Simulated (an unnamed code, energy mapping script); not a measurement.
# CaCoO2 in a distorted infinite layer structure: J from the energies of magnetic orders (plane buckled by 5°)

How strongly do the moments of CaCoO2 in a distorted infinite layer structure couple under PBEsol+U (3.32 eV)? The plan is to run several orders and fit a Heisenberg model.

Method: PBEsol with U = 3.32 eV on Co d, ortho-atomic projectors; plane waves, U on orthogonalised atomic orbitals unless named otherwise, collinear spin, no spin–orbit coupling, in the unnamed code.

## Step 1: The structure

Symmetry: P-4m2, No. 115, tetragonal system. Conventional cell: a = 3.833 Å, b = 3.833 Å, c = 3.155 Å, α = 90.00°, β = 90.00°, γ = 90.00°. Ca has 8 O at 2.38 to 2.59 Å nearest. Nearest to Co lie 4 O at 1.92 Å. Nearest to O lie 2 Co at 1.92 Å and 4 Ca at 2.38 to 2.59 Å. infinite layer prototype, lattice guessed from radii. Farther neighbours and most contacts between anions are not listed.

As a file:

```cif
data_structure
_symmetry_space_group_name_H-M 'P-4m2'
_symmetry_Int_Tables_number 115
_cell_length_a 3.8332
_cell_length_b 3.8332
_cell_length_c 3.1547
_cell_angle_alpha 90.000
_cell_angle_beta 90.000
_cell_angle_gamma 90.000
_cell_volume 46.35
loop_
_atom_site_label
_atom_site_type_symbol
_atom_site_symmetry_multiplicity
_atom_site_Wyckoff_symbol
_atom_site_fract_x
_atom_site_fract_y
_atom_site_fract_z
_atom_site_occupancy
Ca1 Ca 1 c 0.50000 0.50000 0.50000 1
Co1 Co 1 a 0.00000 0.00000 0.00000 1
O1 O 2 g 0.50000 0.00000 0.05315 1
```

This cell was built for the study (infinite layer prototype, lattice guessed from radii), not taken from an experiment; the compound need not form in this structure.

The parent cell was relaxed beforehand in the unnamed code under PBEsol with U = 3.15 eV on Co d, ortho-atomic projectors, from parallel moments.

This cell differs from the relaxed one by: plane buckled by 5°. The bonds from the magnetic cation to the anions keep their length, so the cell shrinks in the plane.

A Hubbard U penalises fractional filling of the shell. It raises the cost of virtual hops to the neighbours, so couplings that rest on such hops usually weaken.

## Step 2: A run to fix the orbital filling

A corrected shell can settle in several orbital fillings. One parallel run, with an occupation width a fifth wider than the orders use, therefore is to supply the occupation matrices. All orders start from them.

Input file input.yaml:

```yaml
crystal:
  lattice:
    - [3.8332482062, 0.0, 0.0]
    - [0.0, 3.8332482062, 0.0]
    - [0.0, 0.0, 3.154665127]
  atoms:
    - { symbol: Ca, position: [0.5, 0.5, 0.5] }
    - { symbol: Co, position: [0.0, 0.0, 0.0], spin: 3.0 }
    - { symbol: O, position: [0.5, 0.0, 0.05315394] }
    - { symbol: O, position: [0.0, 0.5, 0.94684606] }
magnetization:
  spin_polarized: true
kpoints:
  mp_grid: { grid: [10, 10, 11] }
hamiltonian:
  xc: pbesol
  hubbard:
    sites: [{ species: Co, l: d, u_eff: 3.32 }]
    projectors: ortho-atomic
scf:
  occupations: { method: fermi_dirac, width: 0.06 }
output:
  eigenvalues: true
```

Command:

```console
$ dft run input.yaml --threads 4 --pin off --max-ram 8192MiB --backend cpu --events-out ev --progress --plain --runs-dir out
```

Numbers of over 12 decimals in the logs are rounded to 6 here.

The log of the run:

```text
Engine: dft, aarch64-unknown-linux-gnu
Pseudopotentials: kind: paw
Pseudopotential: Ca, paw, valence charge 10, recommended cutoff 420 eV (normal), Ca.paw
Pseudopotential: Co, paw, valence charge 17, recommended cutoff 420 eV (normal), Co.paw
Pseudopotential: O, paw, valence charge 6, recommended cutoff 420 eV (normal), O.paw
Functional definition: PBEsol
  exchange = pbesol_x
  correlation = pbesol_c
Crystal: 4 atoms, lattice volume = 46.354 Å³
Basis set: ecut = 420 eV, 915 PW (Γ)
Bands: 26, of which v1, the nominal top of the filled ones, is band 20 counted from 1 (19 counted from 0)
Symmetry: 8 space group operations
Space group: P-4m2 (ITA 115), of the structure as read, at distance tolerance 3.6e-5 Å
Magnetic group: BNS 115.283 (UNI 943), of the structure as read, at distance tolerance 3.6e-5 Å
k-points: 126 of 1100 (time reversal used)
Non-local potential: Ca, projectors of the file, l = 0: 3, l = 1: 2, l = 2: 2
Non-local potential: Co, projectors of the file, l = 0: 3, l = 1: 2, l = 2: 3, l = 3: 1
Non-local potential: O, projectors of the file, l = 0: 2, l = 1: 2, l = 2: 1
PAW form: soft (Blöchl's): semilocal exchange-correlation on the pseudo side does not see the compensation charge
PAW frozen core: Ca, regenerated for the run's functional, and the local potential with it (the file was generated under x = pbe(κ = 0.804, μ = 0.219515), c = pbe(β = 0.066725))
PAW frozen core: Co, regenerated for the run's functional, and the local potential with it (the file was generated under x = pbe(κ = 0.804, μ = 0.219515), c = pbe(β = 0.066725))
PAW frozen core: O, regenerated for the run's functional, and the local potential with it (the file was generated under x = pbe(κ = 0.804, μ = 0.219515), c = pbe(β = 0.066725))
PAW one-centre angular grid: Ca, 110 points (default); XC on 64 Gauss nodes
PAW one-centre angular grid: Co, 590 points (default); XC on 64 Gauss nodes
PAW one-centre angular grid: O, 110 points (default); XC on 64 Gauss nodes
Initial density: superposition of atomic densities (chi_scale 0.1, normalization cell, long waves kept (reshape's long-wave potential 0.00 eV rms))
Starting moments: Σ|m| = 3 μB on 1 of 4 sites
Initial wavefunctions: pseudopotential atomic-orbital guess
Functional: x = pbesol(κ = 0.804, μ = 0.123457), c = pbesol(β = 0.046)
SCF iter   1: F=—  HF=-8010.110319 eV  |F-HF|=—  |Δ(HF+E_count)|=         —  Δρ=1.54e-1 (↑5.54e-2 ↓1.54e-1)  dr2=1.35e1  dr2_m=1.82e0  M=2.084 μB ∫|m|=2.170 μB  β_m=0.30  ethr=3.10e-3  ⟨swp⟩=8.1  Hψ=34810  notcnv=0
preconditioner: auto → Kerker (q_TF=auto, 2.651 Å⁻¹)  [metal: Δε(μ)=0.008 eV  Ē_g=13.223 eV  σ=0.060 eV  W_gap=0.03  n_scr=18 (ndim 8)  ℏωp=29.4 eV  f_vac=0.000  D(μ)=2.66/eV (n_scr^D=26)]
[...]
spin=Collinear: Kerker preconditioning applied to the charge; magnetization (m = ρ↑ − ρ↓) channel mixes plain (no charge-response kernel on spin).
[...]
SCF 2 converged in 7 iterations: F = -8009.096341 eV  dr2 = 1.18e-8
[...]
spin=Collinear: Kerker preconditioning applied to the charge; magnetization (m = ρ↑ − ρ↓) channel mixes plain (no charge-response kernel on spin).
[...]
SCF 3 converged in 2 iterations: F = -8009.096341 eV  dr2 = 1.06e-9
Symmetry: 1 space group operations
k-points: 552 of 1100 (time reversal used)
[...]
spin=Collinear: Kerker preconditioning applied to the charge; magnetization (m = ρ↑ − ρ↓) channel mixes plain (no charge-response kernel on spin).
[...]
SCF 4 converged in 7 iterations: F = -8009.180312 eV  dr2 = 5.35e-9
[...]
spin=Collinear: Kerker preconditioning applied to the charge; magnetization (m = ρ↑ − ρ↓) channel mixes plain (no charge-response kernel on spin).
[...]
SCF 5 converged in 2 iterations: F = -8009.180312 eV  dr2 = 5.08e-10
SCF converged after 2 iterations
Stability not told: the SCF's own minimisation came to no verdict on its close; the lowest value that the minimisation read is 4.7e-2 (residual 2.5e-3): no lower mode is shown, and none is ruled out
Magnetization: 2.7847 μB (20.8924 up, 18.1076 down)
Absolute magnetization: 2.8232 μB (∫|ρ↑−ρ↓|, with the PAW one-centre terms)
Spin contamination: 0.0298 ħ² per cell (⟨S²⟩ above its minimum at these occupations)
Per-site moments (μB) at R_I (Å): [(-0.000222052, 0.981417), (2.299593, 0.793627), (0.123871, 0.793627), (0.123872, 0.793627)]
Free energy (F): -8009.180312 eV
Harris-Foulkes:  -8009.180312 eV  (|F-HF|=3.67e-10)
Internal energy: -8009.171941 eV  (E = F + TS)
E sigma→0 (E₀):  -8009.176126 eV
Entropy (-TS):   -0.008371 eV (-2.093 meV/atom)
Fermi energy:    11.801885 eV
--- Per-component energies (eV) ---
  E_band       = -449.433188
  E_kinetic    = 1076.558438
  E_local      = -4870.151881  (includes V_loc(G=0)·N_el)
  E_nonlocal   = 624.242971
  E_hartree    = 1957.138586
  E_xc         = -438.388448
  E_vxc        = -560.699551  (∫ρ·V_xc dr)
  E_hubbard    = 1.059873  (on-site DFT+U / exact-exchange correction)
  E_vhub       = -10.130110  (the Hubbard potential's part of the band-sum identity)
  E_paw        = -2625.315631  (= ΣΔE_a)
  E_vpaw       = -623.534416  (= ΣTr[D̂ρ^β])
  E_aug_tail   = 0.004964  (compensation charges beyond the density's cutoff)
  E_ewald      = -3734.698602
  E_core_change = 0.377789  (= ΣΔE_core)
  E_smearing   = -0.008371  (= −TS)
  E_closure    = 0.000000  (closes the sum)
  Σ components = -8009.180312   (vs F -8009.180312, Δ=0.00e0)
--- Band table (eV; the first three rows and the last of 1104) ---
  k-point 0 ↑: bands = [... 16 lower, 7.3282, 8.6853, 9.0972, 9.1746, 9.1757, 12.7268, 14.9169, 16.4384, ... 2 higher]
  k-point 1 ↑: bands = [... 16 lower, 7.2963, 8.5239, 9.0127, 9.0700, 9.1497, 12.9535, 15.1300, 16.6619, ... 2 higher]
  k-point 2 ↑: bands = [... 16 lower, 7.2089, 8.1895, 8.6329, 9.0057, 9.0907, 13.5170, 15.7547, 17.0313, ... 2 higher]
  k-point 551 ↓: bands = [... 16 lower, 10.3358, 10.5559, 11.9683, 13.1647, 13.2798, 15.9412, 16.7923, 16.8229, ... 2 higher]
Occupation matrices written to <dir>
```

The job ended after 6 min (4 threads of Arm Neoverse V2, shared host; peak memory 3.7 GiB; 24 min of CPU time).

The column dr2 measures how far the density is from self-consistency, as an energy; F and HF (Harris–Foulkes) agree once it is small.

This step gave:

| Property | Result |
| --- | --- |
| final state | ferromagnetic |
| electrons in the corrected shells | 7.379 e |
| largest moment | 2.3 μB |

## Step 3: Parallel start in cell A (8 atoms)

Each cell gets its own parallel run on the same mesh, so that most of the mesh error cancels in the differences.

Input file input.yaml:

```yaml
crystal:
  lattice:
    - [-3.8332482062, 0.0, -3.154665127]
    - [0.0, -3.8332482062, 3.154665127]
    - [0.0, 3.8332482062, 3.154665127]
  atoms:
    - { symbol: Ca, position: [0.5, 0.75, 0.25] }
    - { symbol: Ca, position: [0.5, 0.25, 0.75] }
    - { symbol: Co, position: [0.0, 0.0, 0.0], spin: 3.0 }
    - { symbol: Co, position: [0.0, 0.5, 0.5], spin: 3.0 }
    - { symbol: O, position: [0.5, 0.77657697, 0.77657697] }
    - { symbol: O, position: [0.5, 0.27657697, 0.27657697] }
    - { symbol: O, position: [0.0, 0.22342303, 0.72342303] }
    - { symbol: O, position: [0.0, 0.72342303, 0.22342303] }
magnetization:
  spin_polarized: true
kpoints:
  mp_grid: { grid: [9, 9, 9] }
hamiltonian:
  xc: pbesol
  hubbard:
    sites:
      - { species: Co, l: d, u_eff: 3.32 }
      - { site: 2, l: d, u_eff: 3.32, starting_ns: [{ spin: up, occupation_matrix: co2_major }, { spin: down, occupation_matrix: co2_minor }] }
      - { site: 3, l: d, u_eff: 3.32, starting_ns: [{ spin: up, occupation_matrix: co2_major }, { spin: down, occupation_matrix: co2_minor }] }
    projectors: ortho-atomic
    occupation_matrices:
      co2_major:
        matrix:
          - [0.958, 0.0, 0.0, 0.0, 0.002]
          - [0.0, 0.996, 0.001, 0.0, 0.0]
          - [0.0, 0.001, 0.996, 0.0, 0.0]
          - [0.0, 0.0, 0.0, 0.953, 0.0]
          - [0.002, 0.0, 0.0, 0.0, 0.998]
      co2_minor:
        matrix:
          - [0.739, 0.0, 0.0, 0.0, -0.311]
          - [0.0, 0.536, -0.442, 0.0, 0.0]
          - [0.0, -0.442, 0.536, 0.0, 0.0]
          - [0.0, 0.0, 0.0, 0.272, 0.0]
          - [-0.311, 0.0, 0.0, 0.0, 0.397]
scf:
  occupations: { method: fermi_dirac, width: 0.05 }
output:
  eigenvalues: true
```

The log of the run:

```text
Warning: crystal.symmetry: narrowed to the stabiliser of the occupation matrices — unitary ops 16 → 8; lowered by the specified shells (site 2, l: d), (site 3, l: d); largest admitted image defect 8.9e-16, smallest excluded 8.8e-1 — at a splitting's scale: the group the occupation matrices' own texture admits
[...]
Crystal: 8 atoms, lattice volume = 92.708 Å³
Basis set: ecut = 420 eV, 1811 PW (Γ)
Bands: 51, of which v1, the nominal top of the filled ones, is band 39 counted from 1 (38 counted from 0)
Symmetry: 8 space group operations
k-points: 125 of 729 (time reversal used)
[...]
Starting moments: Σ|m| = 6 μB on 2 of 8 sites
[...]
SCF iter   1: F=—  HF=-16021.035281 eV  |F-HF|=—  |Δ(HF+E_count)|=         —  Δρ=1.33e-1 (↑5.31e-2 ↓1.33e-1)  dr2=2.04e1  dr2_m=2.55e0  M=4.453 μB ∫|m|=4.517 μB  β_m=0.30  ethr=3.10e-3  ⟨swp⟩=8.7  Hψ=57053  notcnv=0  defer=38
[...]
SCF iter  15: F=-16018.361950 eV  HF=-16018.361950 eV  |F-HF|=2.34e-9  |Δ(HF+E_count)|=   6.57e-8  Δρ=2.77e-6 (↑2.14e-6 ↓2.77e-6)  dr2=6.35e-9  dr2_m=2.92e-9  M=5.593 μB ∫|m|=5.668 μB  ethr=1.28e-10  ⟨swp⟩=9.6  Hψ=50140  notcnv=0
SCF 1 converged in 15 iterations: F = -16018.361950 eV  dr2 = 6.35e-9
[...]
SCF converged after 15 iterations
Magnetization: 5.5933 μB (41.7966 up, 36.2034 down)
Absolute magnetization: 5.6675 μB (∫|ρ↑−ρ↓|, with the PAW one-centre terms)
[...]
Per-site moments (μB) at R_I (Å): [(-0.000127874, 0.981417), (-0.000127874, 0.981417), (2.306262, 0.793627), (2.306262, 0.793627), (0.125429, 0.793627), (0.125429, 0.793627), (0.125429, 0.793627), (0.125429, 0.793627)]
Free energy (F): -16018.361950 eV
[...]
Internal energy: -16018.353440 eV  (E = F + TS)
E sigma→0 (E₀):  -16018.357695 eV
Entropy (-TS):   -0.008510 eV (-1.064 meV/atom)
Fermi energy:    11.800770 eV
[...]
--- Specified on-site occupations, and those of the state reported ---
  electrons in the specified blocks: 14.7620 specified, 14.7536 found
  site 2 (l=d) ↓: largest change of an orbital's occupation 0.0060; electrons 2.4800 specified, 2.4750 found; spectral distance 0.0058
[...]
site 3 (l=d) ↑: largest change of an orbital's occupation 0.0017; electrons 4.9010 specified, 4.9018 found; spectral distance 0.0017
[...]
--- Band table (eV; the first three rows and the last of 250) ---
  k-point 0 ↑: bands = [... 35 lower, 9.0980, 9.1750, 9.1767, 9.1791, 9.4701, 9.6750, 11.1461, 12.7239, ... 8 higher]
  k-point 1 ↑: bands = [... 35 lower, 8.9717, 9.1200, 9.1333, 9.3147, 9.3401, 9.5891, 11.4274, 12.9396, ... 8 higher]
  k-point 2 ↑: bands = [... 35 lower, 8.8526, 8.9229, 9.0090, 9.2016, 9.3779, 9.6460, 11.8055, 13.4882, ... 8 higher]
  k-point 124 ↓: bands = [... 35 lower, 10.7040, 12.0974, 12.2261, 12.5009, 12.5464, 13.4269, 15.5703, 15.7805, ... 8 higher]
Occupation matrices written to <dir>
```

Elapsed: 63 s, on 4 threads; peak memory 1.1 GiB; 4.1 min of CPU time.

Spin moment in the sphere by atom:

| atom | spin moment in the sphere (μB) |
| --- | --- |
| Ca1 | 0.00 |
| Ca2 | 0.00 |
| Co3 | 2.31 |
| Co4 | 2.31 |
| O5 | 0.13 |
| O6 | 0.13 |
| O7 | 0.13 |
| O8 | 0.13 |

The run ends ferromagnetic.

## Step 4: Order 2: compensated +−, cell A of 8 atoms

This order reverses 2 of the 2 neighbours at 3.15 Å, 4 of the 4 neighbours at 3.83 Å and 0 of the 8 neighbours at 4.96 Å, counted for an average magnetic atom.

Changes to input.yaml since step 3:

```diff
@@ -9,3 +9,3 @@
     - { symbol: Co, position: [0.0, 0.0, 0.0], spin: 3.0 }
-    - { symbol: Co, position: [0.0, 0.5, 0.5], spin: 3.0 }
+    - { symbol: Co, position: [0.0, 0.5, 0.5], spin: -3.0 }
     - { symbol: O, position: [0.5, 0.77657697, 0.77657697] }
@@ -24,3 +24,3 @@
       - { site: 2, l: d, u_eff: 3.32, starting_ns: [{ spin: up, occupation_matrix: co2_major }, { spin: down, occupation_matrix: co2_minor }] }
-      - { site: 3, l: d, u_eff: 3.32, starting_ns: [{ spin: up, occupation_matrix: co2_major }, { spin: down, occupation_matrix: co2_minor }] }
+      - { site: 3, l: d, u_eff: 3.32, starting_ns: [{ spin: up, occupation_matrix: co2_minor }, { spin: down, occupation_matrix: co2_major }] }
     projectors: ortho-atomic
```

The log of the run:

```text
[...]
Crystal: 8 atoms, lattice volume = 92.708 Å³
Basis set: ecut = 420 eV, 1811 PW (Γ)
Bands: 51, of which v1, the nominal top of the filled ones, is band 39 counted from 1 (38 counted from 0)
Symmetry: 4 space group operations
k-points: 125 of 729 (time reversal used)
[...]
Starting moments: Σ|m| = 6 μB on 2 of 8 sites
[...]
SCF iter   1: F=—  HF=-16020.980170 eV  |F-HF|=—  |Δ(HF+E_count)|=         —  Δρ=9.67e-2 (↑9.67e-2 ↓9.67e-2)  dr2=1.94e1  dr2_m=2.02e0  M=0.000 μB ∫|m|=4.240 μB  β_m=0.30  ethr=3.10e-3  ⟨swp⟩=7.5  Hψ=27755  notcnv=0  defer=91
[...]
SCF iter   2: F=—  HF=-16018.598819 eV  |F-HF|=—  |Δ(HF+E_count)|=    2.38e0  Δρ=4.07e-2 (↑4.07e-2 ↓4.07e-2)  dr2=2.25e0  dr2_m=5.65e-1  M=0.000 μB ∫|m|=5.230 μB  β_m=1.00  ethr=3.10e-3  ⟨swp⟩=3.0  Hψ=14238  notcnv=0  defer=379
[...]
spin=Collinear: Resta preconditioning applied to the charge; magnetization (m = ρ↑ − ρ↓) channel mixes plain (no charge-response kernel on spin).
SCF iter   3: F=—  HF=-16018.544738 eV  |F-HF|=—  |Δ(HF+E_count)|=   5.41e-2  Δρ=2.16e-2 (↑2.16e-2 ↓2.16e-2)  dr2=1.14e0  dr2_m=1.51e-3  M=0.000 μB ∫|m|=5.276 μB  β_m=1.00  ethr=2.89e-3  ⟨swp⟩=2.4  Hψ=8566  notcnv=0  defer=383
[...]
SCF iter  17: F=-16018.579815 eV  HF=-16018.579815 eV  |F-HF|=4.15e-9  |Δ(HF+E_count)|=   1.00e-7  Δρ=2.01e-6 (↑2.01e-6 ↓2.01e-6)  dr2=9.57e-9  dr2_m=4.67e-10  M=0.000 μB ∫|m|=5.240 μB  ethr=1.28e-10  ⟨swp⟩=9.6  Hψ=24572  notcnv=0
SCF 1 converged in 17 iterations: F = -16018.579815 eV  dr2 = 9.57e-9
[...]
SCF converged after 17 iterations
Magnetization: 0.0000 μB (39.0000 up, 39.0000 down)
Absolute magnetization: 5.2428 μB (∫|ρ↑−ρ↓|, with the PAW one-centre terms)
[...]
Per-site moments (μB) at R_I (Å): [(-3.060930736990623e-17, 0.981417), (2.994344517477452e-17, 0.981417), (2.301551, 0.793627), (-2.301551, 0.793627), (9.562483166820858e-17, 0.793627), (-1.125437853940212e-16, 0.793627), (-1.0072746402158689e-16, 0.793627), (-6.248487936512089e-17, 0.793627)]
Free energy (F): -16018.579815 eV
[...]
Internal energy: -16018.579799 eV  (E = F + TS)
E sigma→0 (E₀):  -16018.579807 eV
Entropy (-TS):   -0.000015 eV (-0.002 meV/atom)
Fermi energy:    11.568684 eV
[...]
--- Specified on-site occupations, and those of the state reported ---
  electrons in the specified blocks: 14.7620 specified, 14.7588 found
[...]
--- Band table (eV; the first three rows and the last of 250) ---
  k-point 0 ↑: bands = [... 35 lower, 9.7944, 9.8111, 9.9465, 10.2608, 11.8223, 12.3210, 13.0344, 13.5306, ... 8 higher]
  k-point 1 ↑: bands = [... 35 lower, 9.6882, 9.7439, 9.9396, 10.3316, 12.1267, 12.4728, 13.0197, 13.6387, ... 8 higher]
  k-point 2 ↑: bands = [... 35 lower, 9.4102, 9.5058, 9.9501, 10.6091, 12.4569, 12.9459, 13.1169, 13.9864, ... 8 higher]
  k-point 124 ↓: bands = [... 35 lower, 9.4272, 9.4681, 9.7778, 10.3701, 12.6369, 12.9122, 14.6138, 15.6856, ... 8 higher]
Occupation matrices written to <dir>
```

The job ended after 37 s (4 threads; peak memory 1 GiB; 2.4 min of CPU time).

Spin moment in the sphere by atom:

| atom | spin moment in the sphere (μB) |
| --- | --- |
| Ca1 | 0.00 |
| Ca2 | 0.00 |
| Co3 | 2.30 |
| Co4 | -2.30 |
| O5 | 0.00 |
| O6 | 0.00 |
| O7 | 0.00 |
| O8 | 0.00 |

The run ends antiferromagnetic, 111.06 meV a magnetic atom below the parallel order of its cell.

[end of part 1 of 2]

[Logs and program files are shortened in this print: banners, set-up blocks, solver, clock and traceback lines can be left out without a mark of their own.]

[Logs are printed without paths, hosts, clocks, repeated set-up lines and the standing remarks that a program may print on its own settings, such as how far it seeks lower states.]

[Hosts, paths, dates, database ids (printed as entryN), source tags and the programs' standing remarks are cut or masked in the printed files.]

[Where a cell is said to come from a database of computed structures, the database is the Materials Project.]
